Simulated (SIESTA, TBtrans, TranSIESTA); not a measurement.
# Transport through 3 layers of NaF(001) between Mo(100) leads (relaxed at zero bias, lead layers held)

Which level of theory is enough for the transmission of 3 layers of NaF(001) between Mo(100) leads (relaxed at zero bias, lead layers held)? The current runs along the third cell vector; the first and last atoms are layers of the leads.

Method: PBE, numerical atomic orbitals (DZP), PseudoDojo norm-conserving files converted to PSML; other levels are named step by step, in the first sound run; inputs show where later runs differ, in SIESTA 5.4.2, TranSIESTA 5.4.2 and TBtrans 5.4.2.

This is a report of a sequence of runs, with most program output left out.

## Step 1: Set-up

The cell holds 19 atoms: 13 Mo, 3 F and 3 Na. Cell: a = 3.160 Å, b = 3.160 Å, c = 28.660 Å, α = 90.0°, β = 90.0°, γ = 90.0°. Regions: left electrode layer, 4 atoms (4 Mo); scattering region, 11 atoms (5 Mo, 3 F and 3 Na); right electrode layer, 4 atoms (4 Mo). The structure's axis is c.

## Step 2: Relaxation with the leads held

The cell was put together by a script, and a conductance hangs on how the channel binds, so the channel relaxes first, in a cell of fixed length. The input lists the atoms that are held; the electrode layers are among them, since they must match the electrode run.

RELAX.fdf reads:

```
SystemLabel RELAX
NumberOfAtoms 19
NumberOfSpecies 3
%block ChemicalSpeciesLabel
  1 42 Mo
  2 9 F
  3 11 Na
%endblock ChemicalSpeciesLabel
LatticeConstant 1.0 Ang
%block LatticeVectors
  3.160000 0.000000 0.000000
  0.000000 3.160000 0.000000
  0.000000 0.000000 28.660000
%endblock LatticeVectors
AtomicCoordinatesFormat Ang
%block AtomicCoordinatesAndAtomicSpecies
  0.000000 0.000000 0.790000 1
  1.580000 1.580000 2.370000 1
  0.000000 0.000000 3.950000 1
  1.580000 1.580000 5.530000 1
  0.000000 0.000000 7.110000 1
  1.580000 1.580000 8.690000 1
  1.580000 1.580000 11.190000 2
  0.000000 0.000000 11.190000 3
  0.000000 0.000000 13.540000 2
  1.580000 1.580000 13.540000 3
  1.580000 1.580000 15.890000 2
  0.000000 0.000000 15.890000 3
  1.580000 1.580000 18.390000 1
  0.000000 0.000000 19.970000 1
  1.580000 1.580000 21.550000 1
  0.000000 0.000000 23.130000 1
  1.580000 1.580000 24.710000 1
  0.000000 0.000000 26.290000 1
  1.580000 1.580000 27.870000 1
%endblock AtomicCoordinatesAndAtomicSpecies
XC.Functional GGA
XC.Authors PBE
PAO.BasisSize DZP
PAO.EnergyShift 0.01 Ry
PAO.SplitNorm 0.15
Mesh.Cutoff 250 Ry
ElectronicTemperature 800 K
Spin non-polarized
MaxSCFIterations 70
SCF.MustConverge true
SCF.DM.Tolerance 0.001
SCF.H.Tolerance 0.01 eV
SCF.Mixer.Method Pulay
SCF.Mixer.Weight 0.05
SCF.Mixer.History 10
WriteMullikenPop 1
%block kgrid.MonkhorstPack
  6 0 0 0.0
  0 6 0 0.0
  0 0 2 0.0
%endblock kgrid.MonkhorstPack
Diag.ParallelOverK true
MD.TypeOfRun Broyden
MD.Steps 16
MD.MaxForceTol 0.08 eV/Ang
MD.MaxDispl 0.15 Ang
Geometry.Must.Converge false
WriteForces true
WriteMDXmol true
%block Geometry.Constraints
  atom [1 -- 4]
  atom [16 -- 19]
%endblock Geometry.Constraints
```

Run with:

```bash
OMP_NUM_THREADS=1 mpirun -n 4 siesta RELAX.fdf > relax.out
```

The job ended after 5.2 min (4 MPI ranks of Arm Neoverse V2, shared host; peak memory 1.1 GiB).

Relaxation path:

```csv
step,energy less that of the first step (eV)
1,0.0000
2,-0.0848
3,-0.1526
4,-0.1610
5,-0.1757
6,-0.1806
7,-0.2024
```

The atoms that moved most (Å):

```
atom     dx     dy      dz  length
 Na8  0.000  0.000  -0.201   0.201
Na12  0.000  0.000   0.149   0.149
 F11  0.000  0.000   0.128   0.128
  F7  0.000  0.000  -0.127   0.127
 Mo6  0.000  0.000  -0.086   0.086
Mo13  0.000  0.000   0.084   0.084
Mo14  0.000  0.000  -0.068   0.068
 Mo5  0.000  0.000   0.065   0.065
```

Final coordinates:

```xyz
19
Lattice="3.1600 0.0000 0.0000 0.0000 3.1600 0.0000 0.0000 0.0000 28.6600" Properties=species:S:1:pos:R:3 pbc="T T T"
Mo    0.0000    0.0000    0.7900
Mo    1.5800    1.5800    2.3700
Mo    0.0000    0.0000    3.9500
Mo    1.5800    1.5800    5.5300
Mo    0.0000    0.0000    7.1755
Mo    1.5800    1.5800    8.6044
F     1.5800    1.5800   11.0626
Na    0.0000    0.0000   10.9885
F     0.0000    0.0000   13.5375
Na    1.5800    1.5800   13.5296
F     1.5800    1.5800   16.0181
Na    0.0000    0.0000   16.0394
Mo    1.5800    1.5800   18.4742
Mo    0.0000    0.0000   19.9015
Mo    1.5800    1.5800   21.5513
Mo    0.0000    0.0000   23.1300
Mo    1.5800    1.5800   24.7100
Mo    0.0000    0.0000   26.2900
Mo    1.5800    1.5800   27.8700
```

Numbers from this step:

```yaml
free_energy: -30597.2464 eV
fermi_energy: -3.629 eV
orbitals: 313
largest_force_component_on_a_free_atom: 0.07611 eV/Å
geometry_steps: 8
```

The path lists 7 of the run's 8 geometries; the energy of the last one is missing from the table. From the first geometry to the last the energy changes by -0.202 eV.

## Step 3: The electrode

This step: PBE, numerical atomic orbitals (DZP), PseudoDojo norm-conserving files converted to PSML; periodic bulk run (SIESTA 5.4.2).

System of this step: principal layer of the lead. It takes space group Im-3m (No. 229, cubic). The conventional cell has a = 3.160 Å, b = 3.160 Å, c = 3.160 Å, α = 90.00°, β = 90.00°, γ = 90.00°. Mo has 8 Mo at 2.74 Å nearest.

First the electrode alone: a periodic run of one principal layer, saved for the self-energies. Its Fermi level is the reference for all that follows.

ELEC.fdf reads:

```
SystemLabel ELEC
NumberOfAtoms 4
NumberOfSpecies 3
%block ChemicalSpeciesLabel
  1 42 Mo
  2 9 F
  3 11 Na
%endblock ChemicalSpeciesLabel
LatticeConstant 1.0 Ang
%block LatticeVectors
  3.160000 0.000000 0.000000
  0.000000 3.160000 0.000000
  0.000000 0.000000 6.320000
%endblock LatticeVectors
AtomicCoordinatesFormat Ang
%block AtomicCoordinatesAndAtomicSpecies
  0.000000 0.000000 0.790000 1
  1.580000 1.580000 2.370000 1
  0.000000 0.000000 3.950000 1
  1.580000 1.580000 5.530000 1
%endblock AtomicCoordinatesAndAtomicSpecies
XC.Functional GGA
XC.Authors PBE
PAO.BasisSize DZP
PAO.EnergyShift 0.01 Ry
PAO.SplitNorm 0.15
Mesh.Cutoff 300 Ry
ElectronicTemperature 300 K
Spin non-polarized
MaxSCFIterations 200
SCF.MustConverge true
SCF.DM.Tolerance 0.0001
SCF.H.Tolerance 0.001 eV
SCF.Mixer.Method Pulay
SCF.Mixer.Weight 0.05
SCF.Mixer.History 10
WriteMullikenPop 1
%block kgrid.MonkhorstPack
  8 0 0 0.0
  0 8 0 0.0
  0 0 16 0.0
%endblock kgrid.MonkhorstPack
Diag.ParallelOverK true
TS.HS.Save true
TS.DE.Save true
```

Run with:

```bash
OMP_NUM_THREADS=1 mpirun -n 4 siesta ELEC.fdf > dzp.lead.out
```

Wall time 12 s (4 MPI ranks); peak memory 0.78 GiB.

This step gave:

| Property | Result |
| --- | --- |
| free energy | -7646.2353 eV |
| Fermi energy | -3.440 eV |
| orbitals | 76 |
| largest coupling past the next principal layer | 4.31e-7 eV |

SIESTA lists orbital radii in bohr. The longest on the lead's atoms, 7.78 bohr, is 4.12 Å, so two such orbitals overlap up to 8.23 Å; the nearest atoms of layers two apart are 8.21 Å apart. The projectors of the pseudopotentials let the Hamiltonian reach a little farther than the overlap.

The open system couples each principal layer to its neighbours alone. The stored Hamiltonian's elements past the next layer are 4.3e-7 eV at most, small enough to leave out.

## Step 4: The junction at zero bias

This step: PBE, numerical atomic orbitals (DZP), PseudoDojo norm-conserving files converted to PSML; open system by non-equilibrium Green functions (TranSIESTA 5.4.2).

System of this step: 3 layers of NaF(001) between Mo(100) leads as built, then relaxed. The cell holds 19 atoms: 13 Mo, 3 F and 3 Na. Its edges and angles: a = 3.160 Å, b = 3.160 Å, c = 28.660 Å, α = 90.0°, β = 90.0°, γ = 90.0°. Regions: left electrode layer, 4 atoms (4 Mo); scattering region, 11 atoms (5 Mo, 3 F and 3 Na); right electrode layer, 4 atoms (4 Mo). The structure's axis is c.

Now the junction itself. A periodic cycle gives a start, then the density is found from Green functions with open boundaries, summed on a complex contour that starts below the deepest valence shell.

DEV.fdf reads:

```
SystemLabel DEV
NumberOfAtoms 19
NumberOfSpecies 3
%block ChemicalSpeciesLabel
  1 42 Mo
  2 9 F
  3 11 Na
%endblock ChemicalSpeciesLabel
LatticeConstant 1.0 Ang
%block LatticeVectors
  3.160000 0.000000 0.000000
  0.000000 3.160000 0.000000
  0.000000 0.000000 28.660000
%endblock LatticeVectors
AtomicCoordinatesFormat Ang
%block AtomicCoordinatesAndAtomicSpecies
  0.000000 0.000000 0.790000 1
  1.580000 1.580000 2.370000 1
  0.000000 0.000000 3.950000 1
  1.580000 1.580000 5.530000 1
  -0.000000 0.000000 7.175499 1
  1.580000 1.580000 8.604438 1
  1.580000 1.580000 11.062631 2
  0.000000 -0.000000 10.988524 3
  0.000000 0.000000 13.537515 2
  1.580000 1.580000 13.529637 3
  1.580000 1.580000 16.018139 2
  0.000000 0.000000 16.039411 3
  1.580000 1.580000 18.474200 1
  -0.000000 -0.000000 19.901539 1
  1.580000 1.580000 21.551291 1
  0.000000 0.000000 23.130000 1
  1.580000 1.580000 24.710000 1
  0.000000 0.000000 26.290000 1
  1.580000 1.580000 27.870000 1
%endblock AtomicCoordinatesAndAtomicSpecies
XC.Functional GGA
XC.Authors PBE
PAO.BasisSize DZP
PAO.EnergyShift 0.01 Ry
PAO.SplitNorm 0.15
Mesh.Cutoff 300 Ry
ElectronicTemperature 300 K
Spin non-polarized
MaxSCFIterations 200
SCF.MustConverge true
SCF.DM.Tolerance 0.002
SCF.H.Tolerance 0.03 eV
TS.SCF.DM.Tolerance 0.0001
TS.SCF.H.Tolerance 2.205e-04 Ry
SCF.Mixer.Method Pulay
SCF.Mixer.Weight 0.05
SCF.Mixer.History 10
WriteMullikenPop 1
%block kgrid.MonkhorstPack
  8 0 0 0.0
  0 8 0 0.0
  0 0 2 0.0
%endblock kgrid.MonkhorstPack
%block TS.Elecs
  Left
  Right
%endblock TS.Elecs
%block TS.Elec.Left
  HS ELEC.TSHS
  DM-init bulk
  chemical-potential Left
  semi-inf-direction -A3
  electrode-position 1
  bulk true
  Eta 0.0001 eV
  Out-of-core true
  tbt.Out-of-core false
%endblock TS.Elec.Left
%block TS.Elec.Right
  HS ELEC.TSHS
  DM-init bulk
  chemical-potential Right
  semi-inf-direction +A3
  electrode-position end -1
  bulk true
  Eta 0.0001 eV
  Out-of-core true
  tbt.Out-of-core false
%endblock TS.Elec.Right
%block TS.ChemPots
  Left
  Right
%endblock TS.ChemPots
%block TS.ChemPot.Left
  mu V/2
  contour.eq
    begin
      C-Left
      T-Left
    end
%endblock TS.ChemPot.Left
%block TS.Contour.C-Left
  part circle
  from -80.0 eV + V/2 to -10 kT + V/2
  points 40
  method g-legendre
%endblock TS.Contour.C-Left
%block TS.Contour.T-Left
  part tail
  from prev to inf
  points 10
  method g-fermi
%endblock TS.Contour.T-Left
%block TS.ChemPot.Right
  mu -V/2
  contour.eq
    begin
      C-Right
      T-Right
    end
%endblock TS.ChemPot.Right
%block TS.Contour.C-Right
  part circle
  from -80.0 eV - V/2 to -10 kT - V/2
  points 40
  method g-legendre
%endblock TS.Contour.C-Right
%block TS.Contour.T-Right
  part tail
  from prev to inf
  points 10
  method g-fermi
%endblock TS.Contour.T-Right
TS.Elecs.Neglect.Principal true
TS.Contours.Eq.Pole 2.5 eV
%block TS.Contours.nEq
  neq
%endblock TS.Contours.nEq
%block TS.Contour.nEq.neq
  part line
  from -|V|/2 - 5 kT to |V|/2 + 5 kT
  delta 0.02 eV
  method mid-rule
%endblock TS.Contour.nEq.neq
Diag.ParallelOverK true
SaveElectrostaticPotential true
DM.UseSaveDM true
SolutionMethod transiesta
TS.Voltage 0 eV
TS.SCF.dQ.Converge false
TS.Contours.nEq.Eta 0.005 eV
```

Run with:

```bash
OMP_NUM_THREADS=1 mpirun -n 4 siesta DEV.fdf > dzp.scf0.out
```

The job ended after 14 min (4 MPI ranks; peak memory 1.2 GiB).

The run finished; it serves as a test, and its numbers are not taken as the result.

The cycle met its tolerances with 120 electrons missing, so this case is not a sound solution and its transmission is not used. The charge balance is the check that shows it.

## Step 5: Self-consistent junction, 0 V, case periodic cell

This step: PBE, numerical atomic orbitals (DZP), PseudoDojo norm-conserving files converted to PSML; periodic run of the junction (SIESTA 5.4.2).

Changed here: periodic cell. A periodic run needs no contour and no self-energies in its cycle; at zero bias it agrees with the open one where the leads screen well.

Changes to DEV.fdf since step 4:

```diff
@@ -46,6 +46,4 @@
 SCF.MustConverge true
-SCF.DM.Tolerance 0.002
-SCF.H.Tolerance 0.03 eV
-TS.SCF.DM.Tolerance 0.0001
-TS.SCF.H.Tolerance 2.205e-04 Ry
+SCF.DM.Tolerance 0.0001
+SCF.H.Tolerance 0.001 eV
 SCF.Mixer.Method Pulay
@@ -143,5 +141,3 @@
 DM.UseSaveDM true
-SolutionMethod transiesta
-TS.Voltage 0 eV
-TS.SCF.dQ.Converge false
-TS.Contours.nEq.Eta 0.005 eV
+SolutionMethod diagon
+TS.HS.Save true
```

Run with:

```bash
OMP_NUM_THREADS=1 mpirun -n 4 siesta DEV.fdf > periodic.scf0.out
```

Elapsed: 92 s, on 4 MPI ranks; peak memory 1.2 GiB.

Counted from each run's Fermi level, the end layer's on-site energies lie 0.040 eV from those of the bulk electrode, a small step on average.

## Step 6: T(E) at 0 V

This step: PBE, numerical atomic orbitals (DZP), PseudoDojo norm-conserving files converted to PSML; Hamiltonian of the periodic cell between leads' self-energies (TBtrans 5.4.2).

T(E) comes from the Green function of the saved Hamiltonian with both leads attached, energy by energy.

TBT.fdf reads:

```
TS.Voltage 0 eV
TBT.HS DEV.TSHS
%block TBT.k
  16 0 0 0.0
  0 16 0 0.0
  0 0 1 0.0
%endblock TBT.k
%block TBT.Contour.line
  from -0.62 eV to 0.62 eV
  delta 0.04 eV
  method mid-rule
%endblock TBT.Contour.line
TBT.T.Bulk true
TBT.DOS.Gf true
TBT.T.Eig 0
TBT.Elecs.Eta 0.0001 eV
%include DEV.fdf
```

Run with:

```bash
OMP_NUM_THREADS=1 mpirun -n 4 tbtrans TBT.fdf > periodic.tbt0.out
```

The job ended after 44 s (4 MPI ranks; peak memory 0.2 GiB).

Numbers from this step:

| Property | Result |
| --- | --- |
| transmission at the Fermi level | 6.45e-4 |
| open channels of the lead | 1.679 |
| conductance | 6.48e-4 G₀ |
| conductance per area | 5.03e11 S/m² |
| thermopower | -22.04 μV/K |

One spin. The transmission by energy, zero at the Fermi level:

```
energy (eV)  transmission
     -0.600        1.7e-4
     -0.560        1.9e-4
     -0.520        1.0e-4
     -0.480        0.0196
     -0.440        1.1e-4
     -0.400        6.3e-5
     -0.360        6.5e-5
     -0.320        1.3e-4
     -0.280        5.0e-4
     -0.240        1.9e-4
     -0.200        8.1e-5
     -0.160        2.9e-4
     -0.120        4.3e-4
     -0.080        5.1e-4
     -0.040        5.6e-4
      0.000        6.5e-4
      0.040        7.6e-4
      0.080        7.6e-4
      0.120        8.4e-4
      0.160        9.8e-4
      0.200       0.00116
      0.240       0.00142
      0.280       0.00179
      0.320       0.00286
      0.360       0.00319
      0.400       0.00367
      0.440       0.00615
      0.480       0.00877
      0.520        0.0133
      0.560        0.0209
      0.600        0.0300
```

At the mean Fermi level; k in fractions of b1, b2. Transmission by k, the first 40 of 130 rows:

```csv
k1,k2,weight,t
-0.4375,0,0.007812,4.58e-5
-0.375,0,0.007812,2.12e-5
-0.3125,0,0.007812,8.75e-6
-0.25,0,0.007812,9.15e-9
-0.1875,0,0.007812,3.60e-9
-0.125,0,0.007812,0.01616
-0.0625,0,0.007812,0.004929
0,0,0.003906,9.92e-9
0.5,0,0.003906,4.30e-5
-0.4375,0.0625,0.007812,3.77e-5
-0.375,0.0625,0.007812,1.03e-5
-0.3125,0.0625,0.007812,4.28e-6
-0.25,0.0625,0.007812,3.79e-7
-0.1875,0.0625,0.007812,4.42e-5
-0.125,0.0625,0.007812,0.005795
-0.0625,0.0625,0.007812,0.004252
0,0.0625,0.007812,0.004929
0.0625,0.0625,0.007812,0.004252
0.125,0.0625,0.007812,0.005795
0.1875,0.0625,0.007812,4.42e-5
0.25,0.0625,0.007812,3.79e-7
0.3125,0.0625,0.007812,4.28e-6
0.375,0.0625,0.007812,1.03e-5
0.4375,0.0625,0.007812,3.77e-5
0.5,0.0625,0.007812,3.52e-5
-0.4375,0.125,0.007812,9.65e-6
-0.375,0.125,0.007812,1.04e-6
-0.3125,0.125,0.007812,3.64e-12
-0.25,0.125,0.007812,8.72e-6
-0.1875,0.125,0.007812,1.19e-4
-0.125,0.125,0.007812,6.61e-4
-0.0625,0.125,0.007812,0.005795
0,0.125,0.007812,0.01616
0.0625,0.125,0.007812,0.005795
0.125,0.125,0.007812,6.61e-4
0.1875,0.125,0.007812,1.19e-4
0.25,0.125,0.007812,8.72e-6
0.3125,0.125,0.007812,3.64e-12
0.375,0.125,0.007812,1.04e-6
0.4375,0.125,0.007812,9.65e-6
```

Mulliken DOS an atom, one spin over height of the atomic layer and energy from the Fermi level.

log10 of the mean of each cell in states/eV. Values, 12 rows by 8 columns:
```
-0.3 -0.5 -1.9 -1.9 -1.9 -0.5 -0.5 -0.3
-0.3 -0.5 -2.0 -2.2 -1.2  0.1 -0.1 -0.2
-0.4 -0.5 -2.1 -2.5 -2.1 -0.5 -0.7 -0.3
-0.5 -0.6 -2.2 -2.7 -2.2 -0.6 -0.8 -0.4
-0.6 -0.6 -2.2 -2.8 -2.1 -0.5 -0.8 -0.4
 0.0  0.6 -1.1 -2.2 -2.2 -0.5 -0.9 -0.4
-0.5 -0.4 -2.3 -2.9 -2.3 -0.4 -0.8 -0.4
-0.6 -0.5 -2.2 -3.0 -2.2 -0.5 -0.9 -0.5
-0.6 -0.3 -1.9 -3.0 -1.7 -0.2 -0.8 -0.4
-0.5 -0.3 -1.9 -2.9 -1.9 -0.4 -0.8 -0.6
-0.2  0.5 -1.3 -3.1 -1.3  0.5 -0.1 -0.5
-0.4 -0.1 -1.8 -3.1 -1.9 -0.1 -0.6 -0.5
```
Columns: height of the atomic layer (Å) from 7.18 to 21.6 (not evenly spaced); rows upwards: energy from the Fermi level (eV) from -0.6 to 0.6.

One spin. Open channels of the lead against energy, zero at the Fermi level:

energy (eV), open channels of the lead and a bar from the least value:
```
   -0.600       1.60 ##
   -0.560       1.55 #
   -0.520       1.55 #
   -0.480       1.55 #
   -0.440       1.54 
   -0.400       1.57 #
   -0.360       1.57 #
   -0.320       1.57 #
   -0.280       1.57 #
   -0.240       1.57 #
   -0.200       1.58 #
   -0.160       1.66 ####
   -0.120       1.63 ###
   -0.080       1.66 ####
   -0.040       1.68 #####
    0.000       1.68 #####
    0.040       1.73 ######
    0.080       1.73 ######
    0.120       1.73 ######
    0.160       1.69 #####
    0.200       1.88 ############
    0.240       1.93 #############
    0.280       2.02 ################
    0.320       2.10 ###################
    0.360       2.07 ##################
    0.400       2.33 ###########################
    0.440       2.38 ############################
    0.480       2.41 #############################
    0.520       2.41 #############################
    0.560       2.43 ##############################
    0.600       2.40 #############################
```

One spin; device region. Density of states, device against energy, zero at the Fermi level; read off at these points:

energy (eV), density of states, device (states/eV) and a bar:
```
   -0.600        2.5 ##
   -0.560        2.5 ##
   -0.480       17.7 ##############################
   -0.440        3.0 ###
   -0.360        1.7 #
   -0.320        1.6 #
   -0.240        2.3 ##
   -0.200        1.3 
   -0.160        1.5 
   -0.080        1.4 
   -0.040        2.2 ##
    0.000        1.4 
    0.040        1.3 
    0.080       12.1 ####################
    0.160        1.3 
    0.200        1.3 
    0.240        1.4 
    0.320        1.6 #
    0.360        1.7 #
    0.440        2.0 #
    0.480        6.6 ##########
    0.560        2.1 #
    0.600        2.1 #
```

The conductance is 6.5e-4 G0. The thermopower is negative, since T(E) rises through the Fermi level. By hand: With G0 = 2e²/h = 77.48 µS, G = 6.5e-4 × 77.48 µS = 0.0502 µS, a resistance of 19.9 MΩ a cell. Mott's formula S = −(π²k²T/3e) d ln T/dE has the factor 7.33 µV/K × eV at 300 K; T(−0.05 eV) = 5.48e-4 and T(+0.05 eV) = 7.58e-4 give a slope of 3.24 per eV and S ≈ -23.8 µV/K, against -22.0 from the full integral. Per area that is a resistance of 1.99 Ω µm². The largest transmission lies at k = (-0.12, 0.00), 0.016.

## Step 7: Self-consistent junction, 0 V, case basis SZP, periodic cell

This step: PBE, numerical atomic orbitals (SZP), PseudoDojo norm-conserving files converted to PSML; periodic run of the junction (SIESTA 5.4.2).

Changed here: basis SZP, periodic cell. A smaller basis is cheaper as a rule and a larger one more complete; the conductance shows what that is worth. The electrode was run again at this level first.

Changes to DEV.fdf since step 5:

```diff
@@ -38,3 +38,3 @@
 XC.Authors PBE
-PAO.BasisSize DZP
+PAO.BasisSize SZP
 PAO.EnergyShift 0.01 Ry
```

Run with:

```bash
OMP_NUM_THREADS=1 mpirun -n 4 siesta DEV.fdf > szp.scf0.out
```

Run time: 49 s. Hardware: 4 MPI ranks; peak memory 1 GiB.

Counted from each run's Fermi level, the end layer's on-site energies lie 0.040 eV from those of the bulk electrode, a small step on average. The largest force on an atom between the electrode layers is 0.34 eV/Å.

(Continued in part 2 of 2.)

[Logs are printed without paths, hosts, clocks, repeated set-up lines and the standing remarks that a program may print on its own settings, such as how far it seeks lower states.]

[Hosts, paths, dates, database ids (printed as entryN), source tags and the programs' standing remarks are cut or masked in the printed files.]
